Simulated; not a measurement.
# Simulated STM of Pb(111)-(√3×√3)R30°-O, hcp site

Wanted: filled- and empty-state images of Pb(111)-(√3×√3)R30°-O, hcp site.

Main program and level: unnamed code; plane-wave DFT, PBE, built-in PAW, in the first sound run; inputs show where later runs differ.

Report form: the programs' logs are mostly left out.

### 1. The structure

The cell holds 13 atoms: 12 Pb and 1 O. Cell: a = 6.062 Å, b = 6.062 Å, c = 26.342 Å, α = 90.0°, β = 90.0°, γ = 60.0°. Vacuum lies along c.

### 2. Relaxing the slab

The structure is relaxed first, because levels and dipoles at a surface follow the positions of the outer atoms.

Contents of input.yaml:

```yaml
crystal:
  lattice:
    - [6.0624871134, 0.0, 0.0]
    - [3.0312435567, 5.2502678503, 0.0]
    - [0.0, 0.0, 26.3420433246]
  atoms:
    - { symbol: Pb, position: [0.0, 0.0, 0.3226780814] }
    - { symbol: Pb, position: [0.33333333, 0.33333333, 0.3226780814] }
    - { symbol: Pb, position: [0.66666667, 0.66666667, 0.3226780814] }
    - { symbol: Pb, position: [0.0, 0.66666667, 0.431169431] }
    - { symbol: Pb, position: [0.33333333, 0.0, 0.431169431] }
    - { symbol: Pb, position: [0.66666667, 0.33333333, 0.431169431] }
    - { symbol: Pb, position: [0.0, 0.33333333, 0.5396607807] }
    - { symbol: Pb, position: [0.33333333, 0.66666667, 0.5396607807] }
    - { symbol: Pb, position: [0.66666667, 0.0, 0.5396607807] }
    - { symbol: Pb, position: [0.0, 0.0, 0.6481521303] }
    - { symbol: Pb, position: [0.33333333, 0.33333333, 0.6481521303] }
    - { symbol: Pb, position: [0.66666667, 0.66666667, 0.6481521303] }
    - { symbol: O, position: [0.6666666667, 1.0, 0.6773219186] }
kpoints:
  mp_grid: { grid: [5, 5, 1] }
hamiltonian:
  xc: pbe
scf:
  occupations: { method: fermi_dirac, width: 0.1 }
  convergence: { dr2_threshold: 1.0e-08 }
efield:
  axis: 3
  dipole_correction: true
  ramp_position: 0.97
  ramp_width: 0.06
relax:
  f_tol: 0.015
  max_steps: 90
  constraints: [{ sites: [0, 1, 2, 3, 4, 5] }]
output:
  write_potential: true
  write_density: true
  volumetric_format: npy
```

Command:

```
$ dft run input.yaml --threads 4 --pin off --max-ram 6144MiB --backend cpu --events-out ev --progress --plain --runs-dir out
```

It took 81 s on 4 threads of Arm Neoverse V2, shared host; peak memory 2 GiB; 5.3 min of CPU time.

Relaxation path:

```tsv
step	energy less that of the first step (eV)	largest force component (eV/Å)
1	0.0000	1.5131
2	-0.2926	0.1589
3	-0.3016	0.0769
4	-0.3096	0.0564
5	-0.3128	0.1357
6	-0.3177	0.0135
7	-0.3179	0.0037
```

The run keeps the 6 symmetry operations that it works with, so distortions that break them were not tested.

The atoms that moved most (Å):

```tsv
atom	dx	dy	dz	length
O13	0.000	0.000	0.457	0.457
Pb9	0.000	0.000	0.211	0.211
Pb12	-0.019	-0.032	0.189	0.193
Pb11	-0.019	0.032	0.189	0.193
Pb10	0.037	0.000	0.189	0.193
Pb7	0.000	0.000	0.027	0.027
Pb8	0.000	0.000	0.027	0.027
```

This step gave:

```
energy at zero smearing        : -143442.0278 eV
work function, upper face      : 4.450 eV
work function, lower face      : 3.735 eV
dipole along the normal        : -0.1258 e·Å
step between the vacuum levels : 0.7150 eV
```

The relaxation took 7 steps and lowered the energy by 0.32 eV; the largest force on the free atoms ends at 0.0037 eV/Å.

The work function of the upper face is 4.45 eV.

### 3. Images and spectra

This step: plane-wave DFT, PBE, built-in PAW; Tersoff-Hamann images.

In the Tersoff-Hamann model the current follows the density of the states between the Fermi level and the bias, at the tip's place. That density is a faint tail, so the mesh is dense, empty bands are added and converged tightly, and narrow windows give the spectrum.

Contents of input.yaml:

```yaml
crystal:
  lattice:
    - [6.0624871134, 0.0, 0.0]
    - [3.0312435567, 5.2502678503, 0.0]
    - [0.0, 0.0, 26.3420433246]
  atoms:
    - { symbol: Pb, position: [-1.7e-09, 0.0, 0.3226780814] }
    - { symbol: Pb, position: [0.333333335, 0.3333333317, 0.3226780814] }
    - { symbol: Pb, position: [0.6666666667, 0.6666666683, 0.3226780814] }
    - { symbol: Pb, position: [0.0, 0.6666666667, 0.431169431] }
    - { symbol: Pb, position: [0.3333333333, 0.0, 0.431169431] }
    - { symbol: Pb, position: [0.6666666667, 0.3333333333, 0.431169431] }
    - { symbol: Pb, position: [0.0, 0.3333333333, 0.5406861079] }
    - { symbol: Pb, position: [0.3333333333, 0.6666666667, 0.5406861079] }
    - { symbol: Pb, position: [0.6666666667, 0.0, 0.5476731789] }
    - { symbol: Pb, position: [0.0061307073, 0.0, 0.6553449441] }
    - { symbol: Pb, position: [0.327202626, 0.3394640406, 0.6553449441] }
    - { symbol: Pb, position: [0.6666666667, 0.6605359594, 0.6553449441] }
    - { symbol: O, position: [0.6666666667, 1.0, 0.6946818493] }
kpoints:
  mp_grid: { grid: [12, 12, 1] }
hamiltonian:
  xc: pbe
scf:
  occupations: { method: fermi_dirac, width: 0.05 }
  convergence: { dr2_threshold: 1.0e-09 }
  n_extra_bands: 26
efield:
  axis: 3
  dipole_correction: true
  ramp_position: 0.97
  ramp_width: 0.06
output:
  band_densities:
    - { e_range: [-0.05, 0] }
    - { e_range: [-0.4, 0] }
    - { e_range: [-1.2, 0] }
    - { e_range: [0, 0.05] }
    - { e_range: [0, 0.4] }
    - { e_range: [0, 1.2] }
    - { e_range: [-2.0, -1.8] }
    - { e_range: [-1.8, -1.6] }
    - { e_range: [-1.6, -1.4] }
    - { e_range: [-1.4, -1.2] }
    - { e_range: [-1.2, -1.0] }
    - { e_range: [-1.0, -0.8] }
    - { e_range: [-0.8, -0.6] }
    - { e_range: [-0.6, -0.4] }
    - { e_range: [-0.4, -0.2] }
    - { e_range: [-0.2, 0.0] }
    - { e_range: [0.0, 0.2] }
    - { e_range: [0.2, 0.4] }
    - { e_range: [0.4, 0.6] }
    - { e_range: [0.6, 0.8] }
    - { e_range: [0.8, 1.0] }
    - { e_range: [1.0, 1.2] }
    - { e_range: [1.2, 1.4] }
    - { e_range: [1.4, 1.6] }
    - { e_range: [1.6, 1.8] }
    - { e_range: [1.8, 2.0] }
  band_residual_tolerance: 0.0001
  dos: { projected: true, e_range: [-5, 4] }
  write_potential: true
  write_density: true
  volumetric_format: npy
```

The job ended after 76 s (4 threads; peak memory 3.2 GiB).

This step gave:

| Item | Value |
| --- | --- |
| energy at zero smearing | -143441.9919 eV |
| work function, upper face | 4.451 eV |
| work function, lower face | 3.740 eV |
| dipole along the normal | -0.1251 e·Å |
| decay constant at -0.05 V | 1.266 Å⁻¹ |
| decay constant at -0.4 V | 1.217 Å⁻¹ |
| decay constant at -1.2 V | 1.247 Å⁻¹ |
| decay constant at +0.05 V | 1.239 Å⁻¹ |
| decay constant at +0.4 V | 1.167 Å⁻¹ |
| decay constant at +1.2 V | 1.013 Å⁻¹ |
| step between the vacuum levels | 0.7111 eV |

Tip height over the top atom over a1 and a2. Constant current at the density 1.225e-05 e/Å^3, sample bias +0.4 V.

Ten even steps from '_' (2.91 Å) to '@' (3.18 Å):
```
--::::........::::--++**##%%@@@@@@@@%%##++==--
--::::..........::--==++**%%%%@@@@@@%%##**==--
--::::............::--==++**##%%%%%%%%##**++--
--::::..............::--==++**####%%####**++==
--::......________....::--==++**********++==--
--::....____________..::::--====++++++++++==--
--::....______________..::::----==========----
::::......____________....::::::------------::
::::......______________....::::::::::::::::::
............____________......::::::::::......
................________......................
........................................______
____........::........................________
______....::::::::::::::::::::........________
______......::::::::----::::::::::....________
________....::::------====------::::....______
________....::::--====++++======--::::....____
________....::----==++++****++++==--::::....__
..______....::--==++++**######**++====--::....
............::::==++**##%%%%%%%%##**++==--::..
::..........::::--==**##%%@@@@@@%%##**++--::::
::::........::::--==++##%%@@@@@@@@%%##++==--::
::::::........::--==++**%%@@@@@@@@@@%%**++==--
```
Columns: a1 from 0 to 0.978; rows upwards: a2 from 0 to 0.978.

Tip height over the top atom over a1 and a2. Constant current at the density 3.710e-07 e/Å^3, sample bias +0.4 V.

Values in Å, 12 rows by 16 columns, each cell a mean:
```
4.50 4.47 4.46 4.46 4.47 4.49 4.51 4.55 4.58 4.60 4.62 4.62 4.61 4.59 4.55 4.52
4.51 4.48 4.46 4.45 4.45 4.47 4.49 4.52 4.54 4.57 4.59 4.60 4.60 4.59 4.56 4.53
4.51 4.49 4.46 4.44 4.44 4.44 4.46 4.48 4.50 4.53 4.55 4.57 4.57 4.57 4.55 4.53
4.50 4.48 4.46 4.44 4.43 4.43 4.44 4.45 4.47 4.49 4.51 4.52 4.53 4.53 4.53 4.51
4.48 4.48 4.46 4.45 4.44 4.43 4.43 4.44 4.45 4.46 4.47 4.48 4.49 4.49 4.49 4.49
4.46 4.46 4.46 4.45 4.45 4.45 4.44 4.45 4.45 4.46 4.46 4.46 4.46 4.46 4.46 4.46
4.44 4.45 4.45 4.46 4.46 4.47 4.47 4.47 4.47 4.47 4.47 4.46 4.45 4.45 4.44 4.44
4.43 4.44 4.45 4.46 4.47 4.49 4.50 4.50 4.50 4.50 4.49 4.48 4.46 4.45 4.44 4.43
4.43 4.43 4.45 4.46 4.48 4.50 4.52 4.54 4.54 4.54 4.53 4.51 4.49 4.47 4.45 4.44
4.45 4.44 4.45 4.46 4.49 4.51 4.54 4.56 4.58 4.58 4.57 4.56 4.53 4.50 4.48 4.46
4.46 4.45 4.45 4.46 4.48 4.51 4.54 4.57 4.59 4.61 4.61 4.59 4.57 4.54 4.51 4.48
4.48 4.47 4.46 4.46 4.48 4.50 4.53 4.57 4.59 4.61 4.62 4.62 4.60 4.57 4.54 4.51
```
Columns: a1 from 0 to 0.978; rows upwards: a2 from 0 to 0.978.

Tip height over the top atom over a1 and a2. Constant current at the density 1.047e-04 e/Å^3, sample bias +1.2 V.

Values in Å, 12 rows by 16 columns, each cell a mean:
```
3.02 3.07 3.10 3.09 3.06 2.99 2.92 2.82 2.75 2.70 2.68 2.68 2.70 2.76 2.86 2.95
2.97 3.04 3.09 3.10 3.09 3.05 3.00 2.93 2.86 2.79 2.74 2.71 2.71 2.74 2.81 2.90
2.94 3.01 3.07 3.10 3.11 3.09 3.07 3.02 2.98 2.92 2.87 2.82 2.78 2.78 2.82 2.88
2.96 3.01 3.06 3.09 3.11 3.11 3.10 3.09 3.06 3.03 2.99 2.95 2.91 2.88 2.89 2.92
3.00 3.03 3.07 3.09 3.11 3.11 3.11 3.11 3.10 3.09 3.08 3.05 3.02 3.00 2.98 2.99
3.06 3.07 3.09 3.10 3.10 3.10 3.09 3.09 3.09 3.09 3.10 3.10 3.09 3.07 3.06 3.05
3.10 3.10 3.10 3.10 3.09 3.08 3.06 3.04 3.04 3.05 3.07 3.09 3.10 3.10 3.10 3.10
3.11 3.11 3.10 3.09 3.07 3.04 3.01 2.98 2.96 2.96 2.98 3.02 3.06 3.09 3.11 3.11
3.11 3.11 3.09 3.07 3.04 3.00 2.95 2.90 2.87 2.85 2.87 2.92 2.98 3.04 3.08 3.10
3.10 3.11 3.09 3.05 3.01 2.95 2.89 2.83 2.78 2.75 2.76 2.81 2.88 2.96 3.04 3.08
3.08 3.10 3.09 3.06 3.00 2.93 2.85 2.78 2.73 2.70 2.69 2.72 2.79 2.88 2.98 3.04
3.05 3.09 3.10 3.08 3.03 2.95 2.87 2.78 2.72 2.68 2.68 2.68 2.72 2.80 2.91 3.00
```
Columns: a1 from 0 to 0.978; rows upwards: a2 from 0 to 0.978.

Tip height over the top atom over a1 and a2. Constant current at the density 1.160e-08 e/Å^3, sample bias -0.05 V.

Ten even steps from '_' (4.40 Å) to '@' (4.60 Å):
```
..::==++******++==--::..____......__________..
..::==++********++--::..________....________..
..--==++**####****==--::..__________________..
::--==**####%%####++==::..____________......::
--==++**##%%%%%%%%**++--::____________....::::
--==++**##%%@@@@@@%%**++--..________....::::--
====++##%%@@@@@@@@%%##**==::..______..::::----
==++**####%%@@@@@@@@%%##++==::......::::----==
++++****##%%@@@@@@@@@@%%**++==--::::----====++
********####%%%%@@@@@@%%##**++========++++++**
##**********####%%%%%%%%##****++++++++******##
######****++++****##########**********####%%%%
%%%%##**++++====++++****************##%%%%%%@@
@@@@%%##++==--------====++++++****####%%@@@@@@
@@@@%%##**==--::::::::----====++++**##%%@@@@@@
@@@@@@%%**++--::..__....::::--====++**##%%@@@@
@@@@@@%%##++--::________....::::--==++**##%%@@
%%@@@@%%##**==::..________......::::--==**##%%
##%%%%%%##**==--..____________......::--==++**
++**######**++--::..______________......::--++
==++****##**++==::....__________________..::--
::==++******++==--::..______....____________::
..--==++******++==::....____......__________..
```
Columns: a1 from 0 to 0.978; rows upwards: a2 from 0 to 0.978.

Density over a1 and a2. Constant height 4.5 Å over the top atom, sample bias -0.05 V.

Values in units of 1e-8 e/Å³, 12 rows by 16 columns, each cell a mean:
```
1.0 1.1 1.2 1.3 1.3 1.2 1.1 1.0 1.0 0.9 0.9 0.9 0.9 0.9 0.9 0.9
1.0 1.1 1.2 1.3 1.3 1.3 1.2 1.1 1.0 0.9 0.9 0.9 0.9 0.9 1.0 1.0
1.1 1.2 1.3 1.4 1.4 1.4 1.3 1.2 1.1 1.0 0.9 0.9 0.9 1.0 1.0 1.0
1.1 1.2 1.3 1.4 1.5 1.5 1.5 1.3 1.2 1.1 1.0 1.0 1.0 1.0 1.1 1.1
1.2 1.2 1.3 1.4 1.4 1.5 1.5 1.4 1.3 1.2 1.1 1.1 1.1 1.1 1.2 1.2
1.3 1.3 1.3 1.3 1.3 1.4 1.4 1.4 1.3 1.3 1.2 1.2 1.2 1.2 1.3 1.3
1.4 1.4 1.3 1.2 1.2 1.2 1.2 1.2 1.3 1.3 1.3 1.3 1.3 1.4 1.4 1.4
1.5 1.4 1.3 1.2 1.1 1.0 1.0 1.1 1.1 1.1 1.2 1.2 1.3 1.4 1.5 1.5
1.5 1.5 1.4 1.3 1.1 1.0 0.9 0.9 1.0 1.0 1.1 1.1 1.2 1.3 1.4 1.4
1.4 1.4 1.4 1.3 1.2 1.0 0.9 0.9 0.9 0.9 1.0 1.0 1.0 1.1 1.2 1.3
1.2 1.3 1.3 1.3 1.2 1.1 1.0 0.9 0.9 0.9 0.9 0.9 0.9 1.0 1.0 1.1
1.0 1.1 1.2 1.3 1.2 1.1 1.0 1.0 0.9 0.9 0.9 0.9 0.9 0.9 0.9 1.0
```
Columns: a1 from 0 to 0.978; rows upwards: a2 from 0 to 0.978.

The local density of states 4 A over the top atom by energy, zero at the Fermi level; values in e/(Å³ eV):

```tsv
energy (eV)	mean over the cell	over O (atom 13)	over Pb (atom 10)
-1.90	2.7e-7	8.7e-7	2.2e-7
-1.70	3.0e-7	7.5e-7	2.8e-7
-1.50	3.0e-7	5.3e-7	2.8e-7
-1.30	9.3e-7	3.2e-7	9.3e-7
-1.10	2.1e-6	2.7e-6	2.0e-6
-0.90	1.8e-6	2.0e-6	1.7e-6
-0.70	4.5e-6	5.9e-6	4.2e-6
-0.50	2.6e-6	3.1e-6	2.6e-6
-0.30	2.1e-6	3.8e-6	2.1e-6
-0.10	2.0e-6	3.8e-6	1.9e-6
-0.03	8.3e-7	7.6e-7	6.8e-7
0.03	1.6e-6	1.3e-6	1.6e-6
0.10	3.3e-6	3.9e-6	3.3e-6
0.30	2.7e-6	4.5e-6	2.6e-6
0.50	2.4e-6	4.0e-6	2.5e-6
0.70	3.5e-6	1.7e-6	3.7e-6
0.90	1.1e-5	3.5e-6	1.2e-5
1.10	4.6e-5	2.3e-5	4.7e-5
1.30	2.0e-5	1.3e-5	2.1e-5
1.50	9.5e-6	9.1e-6	1.0e-5
1.70	1.2e-5	1.2e-5	1.3e-5
1.90	1.7e-5	2.0e-5	1.8e-5
```

States from -0.05 to 0 eV. The planar mean of the window's density by height over the top atom:

```tsv
height over the top atom (Å)	planar mean of the window's density (e/Å³)
1.50	2.0e-5
1.75	1.1e-5
2.00	6.0e-6
2.25	3.2e-6
2.50	1.8e-6
2.75	9.5e-7
3.00	5.1e-7
3.25	2.7e-7
3.50	1.5e-7
3.75	7.8e-8
4.00	4.1e-8
4.25	2.2e-8
4.50	1.2e-8
4.75	6.1e-9
5.00	3.2e-9
5.25	1.7e-9
5.50	9.1e-10
5.75	4.8e-10
6.00	2.5e-10
6.25	1.3e-10
6.50	7.0e-11
6.75	3.8e-11
```

Projected DOS per atom over height of the atomic layer and energy from the Fermi level. Layers: Pb3 Pb3 Pb3 Pb3 O from below.

Ten even steps from '_' (0.00 states/eV) to '@' (3.96 states/eV), each cell a mean:
```
........__
........__
::....::__
..::....__
........__
........__
::......__
::......__
..__....__
..__....__
..__....__
......::::
..........
......____
..::..__..
..::..__..
__..____::
____....@@
______::**
__________
__________
__________
```
Columns: height of the atomic layer (Å) from 8.5 to 18.3 (not evenly spaced); rows upwards: energy from the Fermi level (eV) from -4.97 to 3.92.

Band density in the ca plane at fractional y = 0.000, with atoms of Pb and O within 0.2 Å of it.

Ten steps, logarithmic in the rise over the least value, from '0' (0.00 × 1e-2 Å⁻³) to '9' (1.73 × 1e-2 Å⁻³), each cell a mean:
```
32211111111222222343212100000000000000000000
32111111111223222344432110000000000000000000
11111111111233321233322332100000000000000000
00011221111122221111125774200000000000000000
00011221101111121000037985200000000000000000
00011221100111121000037985200000000000000000
00012221101222221000026874200000000000000000
00122322101233320011102442100000000000000000
01122232101233210112221111000000000000000000
11211222101222210123332210000000000000000000
12210111101222210123333211000000000000000000
22222111011222210012333211000000000000000000
22322211111222110001222211000000000000000000
33222111111222110122321110000000000000000000
33221111111222211233331110000000000000000000
33211111111222212332011110000000000000000000
```
Columns run along c (16.0 Å, from fractional 0.37 to 0.98 of the cell), rows up along a (6.1 Å). Atoms in or near the plane, at fractional coordinates: Pb at (0.43, 0.33), Pb at (0.55, 0.67), Pb at (0.66, 0.01), O at (0.69, 0.67).

Band density in the ca plane at fractional y = 0.000, with atoms of Pb and O within 0.2 Å of it.

Ten steps, logarithmic in the rise over the least value, from '0' (0.00 Å⁻³) to '9' (0.17 Å⁻³), each cell a mean:
```
33322211112233333433432321100000000000000000
33222221112233333444332221100000000000000000
22222221122333333333322332100000000000000000
22222222223333223222125764210000000000000000
22222222233233222211148986310000000000000000
22222222233233222210149986310000000000000000
22223322223333222221026764210000000000000000
22233332222333222222112332100000000000000000
22333333212222222233221111000000000000000000
22233333211222222233332211000000000000000000
22233323211222222223333211000000000000000000
23333323222222222223333321000000000000000000
33333332222233322222333321000000000000000000
33333322222333332222223332100000000000000000
43332211122233333323443332100000000000000000
43322211112233333333443332100000000000000000
```
Columns run along c (16.0 Å, from fractional 0.37 to 0.98 of the cell), rows up along a (6.1 Å). Atoms in or near the plane, at fractional coordinates: Pb at (0.43, 0.33), Pb at (0.55, 0.67), Pb at (0.66, 0.01), O at (0.69, 0.67).

Band density in the ca plane at fractional y = 0.000, with atoms of Pb and O within 0.2 Å of it.

Values in Å⁻³, 9 rows by 16 columns, each cell a mean:
```
0.03 0.02 0.01 0.01 0.02 0.02 0.04 0.02 0.02 0.01 0.00 0.00 0.00 0.00 0.00 0.00
0.02 0.02 0.01 0.02 0.03 0.02 0.03 0.02 0.04 0.02 0.00 0.00 0.00 0.00 0.00 0.00
0.01 0.01 0.01 0.04 0.03 0.03 0.02 0.03 0.51 0.11 0.00 0.00 0.00 0.00 0.00 0.00
0.01 0.02 0.01 0.04 0.03 0.02 0.02 0.02 0.32 0.07 0.00 0.00 0.00 0.00 0.00 0.00
0.02 0.02 0.02 0.02 0.03 0.02 0.02 0.01 0.02 0.01 0.00 0.00 0.00 0.00 0.00 0.00
0.02 0.02 0.02 0.01 0.02 0.02 0.02 0.02 0.01 0.00 0.00 0.00 0.00 0.00 0.00 0.00
0.02 0.02 0.02 0.02 0.02 0.02 0.01 0.02 0.02 0.00 0.00 0.00 0.00 0.00 0.00 0.00
0.03 0.03 0.02 0.01 0.02 0.02 0.01 0.02 0.03 0.01 0.00 0.00 0.00 0.00 0.00 0.00
0.03 0.02 0.01 0.01 0.02 0.02 0.03 0.04 0.03 0.01 0.00 0.00 0.00 0.00 0.00 0.00
```
Columns run along c (16.0 Å, from fractional 0.37 to 0.98 of the cell), rows up along a (6.1 Å). Atoms in or near the plane, at fractional coordinates: Pb at (0.43, 0.33), Pb at (0.55, 0.67), Pb at (0.66, 0.01), O at (0.69, 0.67).

By hand: a state at energy E under a flat barrier decays with κ = 0.512 √(barrier in eV) Å⁻¹. For the window at +0.05 V the mean barrier is 4.45 − (+0.03) = 4.43 eV, so κ = 1.08 Å⁻¹ for states at the zone centre; the fit gives 1.24 Å⁻¹. It is larger, as for states with momentum along the surface, which decay faster.

Over the biases and setpoints the corrugation runs from 0.12 to 0.48 Å.

[end of part 1 of 2]

[Logs are printed without paths, hosts, clocks, repeated set-up lines and the standing remarks that a program may print on its own settings, such as how far it seeks lower states.]

[Hosts, paths, dates, database ids (printed as entryN), source tags and the programs' standing remarks are cut or masked in the printed files.]
